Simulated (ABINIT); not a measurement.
Records of electronic-structure calculations.

## AlSn3 (Pm-3m): from the cell to the phonon bands

Symmetry: Pm-3m, No. 221, cubic system. The conventional cell has a = 4.559 Å, b = 4.559 Å, c = 4.559 Å, α = 90.00°, β = 90.00°, γ = 90.00°. Nearest to Al lie 12 Sn at 3.22 Å. Nearest to Sn lie 4 Al at 3.22 Å and 8 Sn at 3.22 Å. Farther neighbours are not listed.

```
Al Sn
1.0
     4.55933    0.00000    0.00000
     0.00000    4.55933    0.00000
     0.00000    0.00000    4.55933
Al Sn
1 3
Direct
  0.00000 0.00000 0.00000
  0.00000 0.50000 0.50000
  0.50000 0.00000 0.50000
  0.50000 0.50000 0.00000
```

* method: DFT LDA, scalar-relativistic, plane waves, HGH norm-conserving pseudopotentials
* program: ABINIT 10.8.3
* settings of one run: cutoff 20 Ha, 6×6×6 k-mesh, nonlocal form spherical harmonics, Gaussian occupations, smearing width 0.01 Ha, tolvrs 1.00e-10, 2×2×2 q-mesh
* notes: The structure was built from a prototype and need not be the compound’s stable phase. The program’s warnings: Pseudopotential file pspxc: 1, not equal TO input ixc: 7 
 and ASR/=0 not allowed with q/=0 => ASR reset to 0 locally 
. The most unstable solved mode lies at the zone centre, but modes at other wavevectors are imaginary too, so the distortion may enlarge the cell. These are harmonic frequencies at zero temperature: anharmonic shifts and linewidths and thermal expansion are left out. The HGH files keep few electrons and have no core correction, which is cheap but rough for Sn. In a metal the frequencies hang on the k mesh and the smearing, most of all near Kohn anomalies. The runs are without spin polarisation, although the cell has an odd electron count or an open d or f shell, so a magnetic state was not tested.
* space group after relaxation: Pm-3m
* volume per atom: 23.7 Å³
* highest optical zone-centre mode (no LO-TO term): 135.6 cm⁻¹
* lowest optical zone-centre mode: -63.2 cm⁻¹
* q mesh: 2×2×2
* lowest mode on the q mesh (acoustic ones at the zone centre apart): -63.2 cm⁻¹
* imaginary modes on the q mesh: yes

AlSn3 (Pm-3m) is unstable: a mode solved on the 2×2×2 mesh is imaginary, 63i cm⁻¹; its spectrum reaches 141 cm⁻¹. At the LDA level the optical modes of AlSn3 (Pm-3m) at the zone centre run from 63i to 136 cm⁻¹, so the structure is a saddle point, with 3 modes beyond 10i cm⁻¹ there.

Wall times in the study that this comes from, which may hold more runs than are used here (ABINIT, LDA, AlSn3, 4 atoms), on shared hosts:

| run | k-mesh | cutoff | q-mesh | hardware | wall time |
| --- | --- | --- | --- | --- | --- |
| single point | 4×4×4 | 20 Ha | – | 4 MPI ranks of Arm Neoverse N1 | 4.8 s |
| relax cell and atoms | 4×4×4 | 21 Ha | – | 4 MPI ranks of Arm Neoverse N1 | 24 s |
| relax cell and atoms | 6×6×6 | 26 Ha | – | 4 MPI ranks of Arm Neoverse N1 | 62 s |
| single point | 6×6×6 | 20 Ha | – | 4 MPI ranks of Arm Neoverse N1 | 10 s |
| zone-centre linear response | 6×6×6 | 20 Ha | – | 4 MPI ranks of Arm Neoverse N1 | 52 s |
| zone-centre analysis | 6×6×6 | 20 Ha | – | 1 thread of Arm Neoverse N1 | 0.56 s |
| phonons by linear response | 6×6×6 | 20 Ha | 2×2×2 | 4 MPI ranks of Arm Neoverse N1 | 15 min |
| phonon dispersion | 6×6×6 | 20 Ha | 2×2×2 | 1 thread of Arm Neoverse N1 | 0.59 s |
| phonon density of states | 6×6×6 | 20 Ha | 2×2×2 | 1 thread of Arm Neoverse N1 | 0.75 s |

Each time is that of one step. Some steps read the files of earlier runs, which need not all be listed here.

[Host names and launcher messages were left out of these logs when they were recorded.]

[Logs are printed without paths, hosts, clocks, repeated set-up lines and the standing remarks that a program may print on its own settings, such as how far it seeks lower states.]

[Hosts, paths, dates, database ids (printed as entryN), source tags and the programs' standing remarks are cut or masked in the printed files.]
